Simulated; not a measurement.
**A faulty run on random alloy of the tetragonal HfO2 with Si on Hf sites line, x = 0.0312 (96 atoms)**

Program: an electronic-structure code. The cell: 31 Hf, 64 O and 1 Si.

Input file input.yaml:

```yaml
crystal:
  lattice:
    - [10.13202, 0.0, 0.0]
    - [0.0, 10.13202, 0.0]
    - [0.0, 0.0, 10.4373]
  atoms:
    - { symbol: Hf, position: [0.25321, 0.37379, 0.12399] }
    - { symbol: Hf, position: [0.24788, 0.12671, 0.37059] }
    - { symbol: O, position: [0.12844, 0.9985, 0.02561] }
    - { symbol: O, position: [0.12451, 0.00289, 0.27105] }
    - { symbol: O, position: [0.37436, 0.99924, 0.47717] }
    - { symbol: O, position: [0.37283, 0.99966, 0.22332] }
    - { symbol: Hf, position: [8.0e-05, 0.12615, 0.12289] }
    - { symbol: Hf, position: [0.00226, 0.37678, 0.37596] }
    - { symbol: O, position: [0.37678, 0.24865, 0.02476] }
    - { symbol: O, position: [0.37315, 0.24947, 0.27602] }
    - { symbol: O, position: [0.12363, 0.24922, 0.47368] }
    - { symbol: O, position: [0.12333, 0.24868, 0.22498] }
    - { symbol: Hf, position: [0.24779, 0.37546, 0.62818] }
    - { symbol: Hf, position: [0.25146, 0.12462, 0.8733] }
    - { symbol: O, position: [0.12353, 0.00334, 0.5251] }
    - { symbol: O, position: [0.12374, 0.00038, 0.77902] }
    - { symbol: O, position: [0.37524, 0.00122, 0.97558] }
    - { symbol: O, position: [0.3743, 0.99774, 0.72433] }
    [... 72 atom lines left out ...]
    - { symbol: Hf, position: [0.50165, 0.62805, 0.62645] }
    - { symbol: Hf, position: [0.50175, 0.87327, 0.87334] }
    - { symbol: O, position: [0.87216, 0.75243, 0.52451] }
    - { symbol: O, position: [0.87776, 0.74846, 0.77416] }
    - { symbol: O, position: [0.62519, 0.75182, 0.97512] }
    - { symbol: O, position: [0.62542, 0.75003, 0.72534] }
kpoints:
  mp_grid: { grid: [1, 1, 1] }
hamiltonian:
  xc: pbe
scf:
  occupations: { method: gaussian, width: 0.05 }
  eigensolver: { kind: { support_functions: { accuracy: tight } } }
  max_iter: 100
output:
  forces: true
```

Started as:

```console
> dft run input.yaml --threads 4 --pin off --max-ram 15872MiB --backend cpu --events-out ev --progress --plain --runs-dir out
```

Log:

```text
Error: YAML parse error: error: line 109 column 47: unknown variant `tight`, expected one of low, medium, high
   --> <input>:109:47
    |
107 | scf:
108 |   occupations: { method: gaussian, width: 0.05 }
109 |   eigensolver: { kind: { support_functions: { accuracy: tight } } }
    |                                               ^ unknown variant `tight`, expected one of low, medium, high
110 |   max_iter: 100
111 | output:
    |
```

Run time: 0.02 s. Hardware: 4 threads of Arm Neoverse V2, shared host; peak memory 0.022 GiB.

Q: Name the fault and the fix.

An unknown accuracy word: support_functions.accuracy = "tight".

The fix is to type low, medium or high.

The program refused it before any cycle.

[Logs are printed without paths, hosts, clocks, repeated set-up lines and the standing remarks that a program may print on its own settings, such as how far it seeks lower states.]

[Hosts, paths, dates, database ids (printed as entryN), source tags and the programs' standing remarks are cut or masked in the printed files.]
